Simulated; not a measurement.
## What CdCl2 (model cell, started as fluorite) distorts into

Aim: this structure of CdCl2 (model cell, started as fluorite) is to be tested for unstable modes, and one is followed downhill.

Calculated with an electronic-structure code; DFT LDA, scalar-relativistic, plane waves, PAW.

The structure was built from a prototype and need not be the compound's stable phase.

### 1. Set-up

The structure is cubic, space group Fm-3m (No. 225). Conventional cell: a = 6.369 Å, b = 6.369 Å, c = 6.369 Å, α = 90.00°, β = 90.00°, γ = 90.00°. Nearest to Cd lie 8 Cl at 2.76 Å. Nearest to Cl lie 4 Cd at 2.76 Å. Farther neighbours and most contacts between anions are not listed.

Structure file:

```cif
data_structure
_symmetry_space_group_name_H-M 'Fm-3m'
_symmetry_Int_Tables_number 225
_cell_length_a 6.3686
_cell_length_b 6.3686
_cell_length_c 6.3686
_cell_angle_alpha 90.000
_cell_angle_beta 90.000
_cell_angle_gamma 90.000
_cell_volume 258.30
loop_
_atom_site_label
_atom_site_type_symbol
_atom_site_symmetry_multiplicity
_atom_site_Wyckoff_symbol
_atom_site_fract_x
_atom_site_fract_y
_atom_site_fract_z
_atom_site_occupancy
Cd1 Cd 4 a 0.00000 0.00000 0.00000 1
Cl1 Cl 8 c 0.25000 0.75000 0.75000 1
```

### 2. The dispersion

The cell comes from relaxations at this level that are not shown. Stability and thermal properties need the whole zone. Linear response on a 4×4×4 q mesh gives force constants as far as a supercell of that size would, and the tensors from the zone-centre run are typed in so that the long-range dipole term is interpolated apart.

input.yaml

```yaml
crystal:
  lattice:
    - [0.0, 3.184284309, 3.184284309]
    - [3.184284309, 0.0, 3.184284309]
    - [3.184284309, 3.184284309, 0.0]
  atoms:
    - { symbol: Cd, position: [0.0, 0.0, 0.0] }
    - { symbol: Cl, position: [0.25, 0.25, 0.25] }
    - { symbol: Cl, position: [0.75, 0.75, 0.75] }
kpoints:
  mp_grid: { grid: [8, 8, 8] }
hamiltonian:
  xc: lda
scf:
  occupations: { method: fixed }
output:
  eigenvalues: true
phonons:
  method: dfpt
  qmesh: [4, 4, 4]
  temperatures: { t_max: 1000, t_step: 50 }
  qpath:
    path:
      - [[0.0, 0.0, 0.0], [0.5, 0.0, 0.5], [0.625, 0.25, 0.625]]
      - [[0.375, 0.375, 0.75], [0.0, 0.0, 0.0], [0.5, 0.5, 0.5], [0.5, 0.25, 0.75], [0.5, 0.0, 0.5]]
    npoints: 10
  non_analytic_term:
    high_frequency_dielectric_tensor: [[4.591, 0.0, 0.0], [0.0, 4.591, 0.0], [0.0, 0.0, 4.591]]
    born_effective_charges:
      - { species: Cd, tensor: [[2.8007, 0.0, 0.0], [0.0, 2.8007, 0.0], [0.0, 0.0, 2.8007]] }
      - { species: Cl, tensor: [[-1.4004, 0.0, 0.0], [0.0, -1.4004, 0.0], [0.0, 0.0, -1.4004]] }
      - { species: Cl, tensor: [[-1.4004, 0.0, 0.0], [0.0, -1.4004, 0.0], [0.0, 0.0, -1.4004]] }
    source: "zone-centre run at this cell"
```

Command:

```
dft run input.yaml --threads 4 --pin off --max-ram 7168MiB --backend cpu --events-out ev --progress --plain --runs-dir out
```

Numbers of over 12 decimals in the logs are rounded to 6 here.

Output:

```text
Warning: phonons: the dynamical matrix that this run interpolates holds no multipole term above the dipole-dipole one, and a site of this crystal is no centre of inversion, so its interpolated transverse optical and acoustic branches and sound speeds can stay off near Gamma, and the density of states and the thermodynamics with them. What a run solves at a wave vector of phonons.qpoints, Gamma apart, where the deck admits one, is free of this, and under fd what a larger phonons.supercell samples
Engine: dft, x86_64-unknown-linux-gnu
Pseudopotentials: kind: paw
Pseudopotential: Cd, paw, valence charge 20, recommended cutoff 420 eV (normal), Cd.paw
Pseudopotential: Cl, paw, valence charge 7, recommended cutoff 420 eV (normal), Cl.paw
Functional definition: SPW92
  exchange = slater_x
  correlation = pw_c
Crystal: 3 atoms, lattice volume = 64.575 Å³
Basis set: ecut = 420 eV, 1243 PW (Γ), exchange–correlation on 64×64×64 points (8 copies of the dense FFT grid, shifted against one another)
Bands: 21, of which v1, the nominal top of the filled ones, is band 17 counted from 1 (16 counted from 0)
Symmetry: 48 space group operations
k-points: 29 of 512
Non-local potential: Cd, projectors of the file, l = 0: 3, l = 1: 2, l = 2: 2, l = 3: 1
Non-local potential: Cl, projectors of the file, l = 0: 2, l = 1: 2, l = 2: 2
PAW form: soft (Blöchl's): semilocal exchange-correlation on the pseudo side does not see the compensation charge
PAW frozen core: Cd, regenerated for the run's functional, and the local potential with it (the file was generated under x = pbe(κ = 0.804, μ = 0.219515), c = pbe(β = 0.066725))
PAW frozen core: Cl, regenerated for the run's functional, and the local potential with it (the file was generated under x = pbe(κ = 0.804, μ = 0.219515), c = pbe(β = 0.066725))
PAW one-centre angular grid: Cd, 590 points (default); XC on 64 Gauss nodes
PAW one-centre angular grid: Cl, 110 points (default); XC on 64 Gauss nodes
Initial density: superposition of atomic densities (neutral atoms: chi_scale 0, normalization atom), corrected by the library's trained network
Initial wavefunctions: pseudopotential atomic-orbital guess
Functional: x = slater, c = lda
SCF iter   1: F=—  HF=-10208.612535 eV  |F-HF|=—  |Δ(HF+E_count)|=         —  Δρ=8.78e-3  dr2=3.98e-2  ethr=1.77e-3  ⟨swp⟩=4.9  Hψ=2273  notcnv=0  defer=44
preconditioner: auto → none  [insulator: Δε(μ)=1.335 eV  Ē_g=12.311 eV  n_scr=14 (ndim 8)  ℏωp=23.6 eV  f_vac=0.090  ε∞_Penn≈4.7]
SCF iter   2: F=—  HF=-10208.599774 eV  |F-HF|=—  |Δ(HF+E_count)|=   1.28e-2  Δρ=3.02e-3  dr2=2.46e-3  ethr=1.17e-4  ⟨swp⟩=2.0  Hψ=1218  notcnv=0  defer=56
SCF iter   3: F=—  HF=-10208.599043 eV  |F-HF|=—  |Δ(HF+E_count)|=   7.31e-4  Δρ=1.09e-3  dr2=3.37e-4  ethr=7.23e-6  ⟨swp⟩=2.0  Hψ=669  notcnv=0  defer=56
SCF iter   4: F=—  HF=-10208.598946 eV  |F-HF|=—  |Δ(HF+E_count)|=   9.67e-5  Δρ=1.08e-4  dr2=5.77e-6  ethr=9.90e-7  ⟨swp⟩=2.0  Hψ=986  notcnv=0  defer=8
SCF iter   5: F=—  HF=-10208.598943 eV  |F-HF|=—  |Δ(HF+E_count)|=   3.56e-6  Δρ=3.08e-5  dr2=5.54e-7  ethr=1.70e-8  ⟨swp⟩=2.0  Hψ=1073  notcnv=0  defer=1
SCF iter   6: F=—  HF=-10208.598939 eV  |F-HF|=—  |Δ(HF+E_count)|=   3.31e-6  Δρ=7.37e-6  dr2=1.99e-8  ethr=1.63e-9  ⟨swp⟩=2.2  Hψ=818  notcnv=0  defer=1
SCF iter   7: F=—  HF=-10208.598939 eV  |F-HF|=—  |Δ(HF+E_count)|=   1.52e-9  Δρ=1.06e-6  dr2=3.58e-10  ethr=5.85e-11  ⟨swp⟩=2.3  Hψ=900  notcnv=0  defer=1
SCF iter   8: F=-10208.598939 eV  HF=-10208.598939 eV  |F-HF|=1.82e-12  |Δ(HF+E_count)|=  1.27e-11  Δρ=7.60e-8  dr2=3.53e-12  ethr=1.00e-12  ⟨swp⟩=5.7  Hψ=3484  notcnv=0
SCF 1 converged in 8 iterations: F = -10208.598939 eV  dr2 = 3.53e-12
  greatest PAW one-centre occupation: 1.000 electrons in one spin orbital (limit 2), on the Cd atom at site 0 (counted from 0), in its partial waves of l = 0
NSCF: frozen V_eff on 29 k-points
NSCF: frozen V_eff on 59 k-points
DFPT response loops at q = (0, 0, 0) (fractional): preconditioner auto → none (the input reference at scf.mixing.eps_inf says where Resta's filter doesn't serve); β = 0.50; Broyden in place of MSR1
NSCF: frozen V_eff on 576 k-points
DFPT response loops at q = (0, 0, 0.25) (fractional): preconditioner auto → Resta (q_TF=auto, 2.452 Å⁻¹)  ε∞=6.4 (no band partly filled); β = 1.00, the filter's whole step (`scf.mixing.beta` (0.50) is not read by the response loops at its default; to damp them type it under 1.00, their step now; it binds the ground state too); Broyden in place of MSR1
NSCF: frozen V_eff on 300 k-points
DFPT response loops at q = (0, 0, -0.5) (fractional): mixed as the last ones told, above
NSCF: frozen V_eff on 328 k-points
DFPT response loops at q = (0, 0.25, 0.25) (fractional): mixed as the last ones told, above
NSCF: frozen V_eff on 1024 k-points
DFPT response loops at q = (0, 0.25, -0.5) (fractional): mixed as the last ones told, above
NSCF: frozen V_eff on 576 k-points
DFPT response loops at q = (0, 0.25, -0.25) (fractional): mixed as the last ones told, above
NSCF: frozen V_eff on 190 k-points
DFPT response loops at q = (0, -0.5, -0.5) (fractional): mixed as the last ones told, above
NSCF: frozen V_eff on 328 k-points
DFPT response loops at q = (0.25, -0.5, -0.25) (fractional): mixed as the last ones told, above
SCF converged after 8 iterations
Free energy (F): -10208.598939 eV
Harris-Foulkes:  -10208.598939 eV  (|F-HF|=1.82e-12)
Internal energy: -10208.598939 eV  (E = F + TS)
E sigma→0 (E₀):  -10208.598939 eV
Fermi energy:    6.325396 eV
--- Per-component energies (eV) ---
  E_band       = -512.377860
  E_kinetic    = 828.035207
  E_local      = -4250.906659  (includes V_loc(G=0)·N_el)
  E_nonlocal   = 103.761604
  E_hartree    = 1905.401063
  E_xc         = -386.646133
  E_vxc        = -463.346573  (∫ρ·V_xc dr)
  E_paw        = -5199.675321  (= ΣΔE_a)
  E_vpaw       = -540.723870  (= ΣTr[D̂ρ^β])
  E_aug_tail   = 0.000211  (compensation charges beyond the density's cutoff)
  E_ewald      = -3209.716463
  E_core_change = 1.147552  (= ΣΔE_core)
  E_smearing   = -0.000000  (= −TS)
  E_closure    = 0.000000  (closes the sum)
  Σ components = -10208.598939   (vs F -10208.598939, Δ=0.00e0)
--- Band table (eV; the first three rows and the last of 29) ---
  k-point 0: bands = [... 13 lower, 4.2877, 5.2593, 5.2593, 5.2593, 7.7688, 11.7337, 11.7337, 11.7337]
  k-point 1: bands = [... 13 lower, 4.2244, 4.8976, 5.1859, 5.1859, 8.4195, 11.8277, 12.0001, 12.0001]
  k-point 2: bands = [... 13 lower, 4.0697, 4.3654, 5.0205, 5.0205, 9.4408, 12.3665, 12.7325, 12.7325]
  k-point 28: bands = [... 13 lower, 4.0916, 4.0916, 6.0288, 6.3254, 9.8762, 13.3646, 14.4330, 14.4330]
--- Phonons (Γ-DFPT): 2 representative perturbations + reference (Σ response iterations 6) ---
  ASR residual: 1.108e-4 → 0.000e0 eV/Å²; symmetrization residual: 1.363e-5 eV/Å²
  ASR residual per site (eV/Å²): 1.11e-4 2.65e-5 2.65e-5
  Γ frequencies (cm⁻¹): 0.00 0.00 0.00 105.06 105.06 105.06 207.20 207.20 207.20
--- Phonons (arbitrary-q DFPT): 8 irreducible q on the 4×4×4 mesh ---
  q = [0.0000, 0.0000, 0.0000] (star 1, of the zone-centre solve; hermiticity 8.42e-6, symmetrization 2.43e-12): 0.00 0.00 0.00 105.06 105.06 105.06 207.20 207.20 207.20
  q = [0.0000, 0.0000, 0.2500] (star 8, 2 solved perturbations on 288 of 512 k-point pairs; hermiticity 3.62e-6, symmetrization 3.80e-12): 44.88 44.88 68.04 126.49 126.49 186.86 199.39 199.39 210.33
  q = [0.0000, 0.0000, -0.5000] (star 4, 2 solved perturbations on 150 of 512 k-point pairs; hermiticity 5.86e-6, symmetrization 2.98e-8): 52.22 52.22 99.61 162.92 162.92 179.08 179.08 182.09 200.65
  q = [0.0000, 0.2500, 0.2500] (star 6, 4 solved perturbations in 528 linear systems a pass and spin channel, the states on 164 of 512 k-point pairs; hermiticity 3.45e-6, symmetrization 7.80e-13): -50.86 -50.86 73.16 73.16 110.68 121.15 227.09 227.09 230.50
  q = [0.0000, 0.2500, -0.5000] (star 24, 4 solved perturbations in 1600 linear systems a pass and spin channel, the states on 512 of 512 k-point pairs; hermiticity 7.57e-6, symmetrization 5.83e-9): -74.71 37.98 62.22 68.74 79.68 117.35 225.09 226.95 247.69
  q = [0.0000, 0.2500, -0.2500] (star 12, 4 solved perturbations in 904 linear systems a pass and spin channel, the states on 288 of 512 k-point pairs; hermiticity 5.78e-6, symmetrization 3.93e-12): -88.54 52.60 76.29 93.77 143.82 159.38 191.40 207.00 244.23
  q = [0.0000, -0.5000, -0.5000] (star 3, 4 solved perturbations in 308 linear systems a pass and spin channel, the states on 95 of 512 k-point pairs; hermiticity 3.66e-6, symmetrization 5.03e-9): -149.42 -94.64 -94.64 49.70 49.70 131.98 242.07 242.07 265.02
  q = [0.2500, -0.5000, -0.2500] (star 6, 4 solved perturbations in 502 linear systems a pass and spin channel, the states on 164 of 512 k-point pairs; hermiticity 5.35e-6, symmetrization 1.72e-7): -126.93 -119.40 50.41 91.54 91.54 173.64 173.64 253.24 257.05
  sum rule: each row above includes the acoustic sum rule's correction from the zone centre's row sums; it moved no ω² by more than (0.52 cm⁻¹)²
  mesh force constants: q→R imaginary residual 1.08e-17; ASR residual 1.108e-4 → 0.000e0 eV/Å²; symmetrization residual 3.109e-15 eV/Å²
  interpolated dispersion: 63 rows × 9 modes
  density of states and harmonic sums: on the 20×20×20 q-mesh, interpolated from the force constants of a 4×4×4 supercell (with the dipole–dipole term of supplied tensors)
  largest difference from the sums on the solved wave vectors: F 2.18e-2 eV, S 3.11e-5 and C_V 9.59e-6 eV/K
  zero-point energy: 0.068705 eV/cell   skipped modes (ω ≤ 0): 320, of them read as no rigid motion or as one in doubt: 317 (1.232e0 modes/cell left out, lowest -149.42 cm⁻¹)   left out of the sums: 1.37e-1 of the cell's modes: C_V's classical limit lies that fraction below 3 k_B per atom; for a crystal, a wire or a layer, F and S can be off by more, and a phonons.interpolated_qmesh denser along its periods is the remedy for the sampling
```

Elapsed: 1.7 min, on 4 threads of Intel Xeon Platinum 8488C (Sapphire Rapids), shared host; peak memory 1.7 GiB; 6.6 min of CPU time.

Numbers from this step:

| Item | Value |
| --- | --- |
| gap on the k-mesh | 1.443 eV |
| volume per atom | 21.53 Å³ |
| sum-rule residual before enforcement | 1.11e-4 eV/Å² |
| lowest frequency on the path | -149.4 cm⁻¹ |
| point group | m-3m |
| highest frequency on the path or at a solved wavevector | 265.0 cm⁻¹ |
| highest optical mode at the zone centre (no LO-TO term) | 207.2 cm⁻¹ |
| lowest optical zone-centre mode | 105.1 cm⁻¹ |
| lowest mode on the q mesh (acoustic modes at Γ apart) | -149.4 cm⁻¹ |

Frequencies (cm⁻¹) solved at each irreducible wavevector; negative means imaginary. Frequencies by wavevector, by row:

```
q in reciprocal lattice units  star  mode 1  mode 2  mode 3  mode 4  mode 5  mode 6  mode 7  mode 8  mode 9
                        0 0 0     1       0       0       0   105.1   105.1   105.1   207.2   207.2   207.2
                     0 0 0.25     8    44.9    44.9      68   126.5   126.5   186.9   199.4   199.4   210.3
                     0 0 -0.5     4    52.2    52.2    99.6   162.9   162.9   179.1   179.1   182.1   200.7
                  0 0.25 0.25     6   -50.9   -50.9    73.2    73.2   110.7   121.2   227.1   227.1   230.5
                  0 0.25 -0.5    24   -74.7      38    62.2    68.7    79.7   117.3   225.1   226.9   247.7
                 0 0.25 -0.25    12   -88.5    52.6    76.3    93.8   143.8   159.4   191.4     207   244.2
                  0 -0.5 -0.5     3  -149.4   -94.6   -94.6    49.7    49.7     132   242.1   242.1     265
              0.25 -0.5 -0.25     6  -126.9  -119.4    50.4    91.5    91.5   173.6   173.6   253.2   257.1
```

Interpolated from a 4×4×4 q mesh, with the LO-TO term (at Γ the limit along the path; where Γ stands inside the path, tables give the limit on arrival). Phonon branches along the path, in cm⁻¹:

```
    point  branch 1  branch 2  branch 3  branch 4  branch 5  branch 6  branch 7  branch 8  branch 9
        Γ         0         0         0       105       105       202       207       207       207
  halfway       -51       -51        73        73       111       121       227       227       230
        X      -149       -95       -95        50        50       132       242       242       265
  halfway      -146       -79       -72        50        57       126       239       239       264
        U      -134        29        50        61        72       113       229       231       260
jump to K      -134        29        50        61        72       113       229       231       260
  halfway       -56        54        74        88       163       173       182       200       234
        Γ         0         0         0       105       105       202       207       207       207
  halfway        45        45        68       126       126       187       199       199       210
        L        52        52       100       163       163       179       179       182       201
  halfway       -45        38        51        74       101       176       178       234       241
        W      -127      -119        50        92        92       174       174       253       257
  halfway      -142      -102        50        63        63       121       225       246       263
        X      -149       -95       -95        50        50       132       242       242       265
```

The phonon branches as a text plot (rows in cm⁻¹):

```
    256 |        ************                           *********
    239 |       ***********  ****                    ****    ****
    222 |   ****          ***    ****              ***       *
    205 |***                ************************        *
    187 |  *                   *****      ***********      *
    170 |   *                  **                **********
    153 |    **              *** *            *** *        *
    135 |         *****     ***   **         *     *           **
    118 |      ***     ******       *     ***       *       ***
    101 |*** **              ***    ******     ***** ****  **
     84 |   ***            **** ****         **     ** ***** *
     66 |      ***      ***    ** **        *       ***     ***
     49 |  *      *******************     ***********************
     32 | *               *         *    ***          *
     15 |                            *  **
     -3 |**                          ***
    -20 |  **                       *                         *
    -37 |    **         **       ***                  *
    -54 |      *        *       *                      *
    -72 |       **     *       *
    -89 |         *****      **                        **      **
   -106 |                   *                           *   ***
   -124 |         **       *                             ***
   -141 |           *******                                 *****
         Γ           X  U|K            Γ         L        W     X
```

Symmetry leaves 8 wavevectors to solve. The lowest mode among them, the acoustic zeros apart, lies at q = (0, -0.5, -0.5) and is imaginary, 149.4i cm⁻¹, so the energy falls along it.

### 3. The mode frozen in, largest atomic shift 0 Å

The mode followed lies at q = (0.25, -0.5, -0.25) with frequency 126.9i cm⁻¹, one of the unstable modes though not the softest. At small amplitude the distorted cell has space group no. 142 by a symmetry search on the positions. The undistorted cell that holds it gives the zero of energy on the same k mesh.

System of this step: CdCl2 (model cell, started as fluorite). The structure is cubic, space group Fm-3m (No. 225). The conventional cell has a = 6.369 Å, b = 6.369 Å, c = 6.369 Å, α = 90.00°, β = 90.00°, γ = 90.00°. Nearest to Cd lie 8 Cl at 2.76 Å. Nearest to Cl lie 4 Cd at 2.76 Å. Farther neighbours and most contacts between anions are not listed.

input.yaml

```yaml
crystal:
  lattice:
    - [0.0, 0.0, -6.3685686179]
    - [6.3685686179, 0.0, 0.0]
    - [3.184284309, -6.3685686179, -3.184284309]
  atoms:
    - { symbol: Cd, position: [0.5, 0.5, 0.0] }
    - { symbol: Cd, position: [0.0, 0.0, 0.0] }
    - { symbol: Cd, position: [0.25, 0.75, 0.5] }
    - { symbol: Cd, position: [0.75, 0.25, 0.5] }
    - { symbol: Cl, position: [0.625, 0.625, 0.25] }
    - { symbol: Cl, position: [0.125, 0.125, 0.25] }
    - { symbol: Cl, position: [0.375, 0.875, 0.75] }
    - { symbol: Cl, position: [0.875, 0.375, 0.75] }
    - { symbol: Cl, position: [0.375, 0.375, 0.75] }
    - { symbol: Cl, position: [0.875, 0.875, 0.75] }
    - { symbol: Cl, position: [0.125, 0.625, 0.25] }
    - { symbol: Cl, position: [0.625, 0.125, 0.25] }
kpoints:
  mp_grid: { grid: [4, 4, 4] }
hamiltonian:
  xc: lda
scf:
  occupations: { method: gaussian, width: 0.02 }
output:
  forces: true
  stress: true
  eigenvalues: true
```

Output:

```text
[...]
Crystal: 12 atoms, lattice volume = 258.301 Å³
Basis set: ecut = 420 eV, 5021 PW (Γ)
Bands: 82, of which v1, the nominal top of the filled ones, is band 68 counted from 1 (67 counted from 0)
Symmetry: 64 space group operations
[...]
k-points: 13 of 64
[...]
k-point 0: bands = [... 64 lower, 6.1613, 6.1943, 6.3259, 6.3259, 7.7687, 9.0870, 9.8762, 9.8762, ... 7 higher]
  k-point 1: bands = [... 64 lower, 6.0722, 6.0722, 6.2833, 6.2833, 8.4828, 9.1563, 9.4397, 9.4397, ... 7 higher]
  k-point 2: bands = [... 64 lower, 6.1613, 6.1613, 6.1945, 6.1945, 9.0870, 9.0870, 9.1417, 9.1417, ... 7 higher]
  k-point 12: bands = [... 64 lower, 5.4161, 5.4161, 5.4161, 5.4161, 10.1870, 10.1870, 10.1870, 10.1870, ... 7 higher]
[key lines of the parts left out:]
SCF converged after 7 iterations
Free energy (F): -40834.393660 eV
Fermi energy:    7.047555 eV
P = ⅓ Tr σ = 0.0099 GPa (0.099 kbar)
```

Elapsed: 3.1 s, on 4 threads; peak memory 0.84 GiB.

Numbers from this step:

```
pressure                         : 0.009871 GPa
energy from the undistorted cell : 0 meV/atom
```

At this level the gap is 1.44 eV on the k-mesh of the self-consistent run, which can miss the band edges.

(Part 1 of 2 ends here.)

[Logs are printed without paths, hosts, clocks, repeated set-up lines and the standing remarks that a program may print on its own settings, such as how far it seeks lower states.]

[Hosts, paths, dates, database ids (printed as entryN), source tags and the programs' standing remarks are cut or masked in the printed files.]
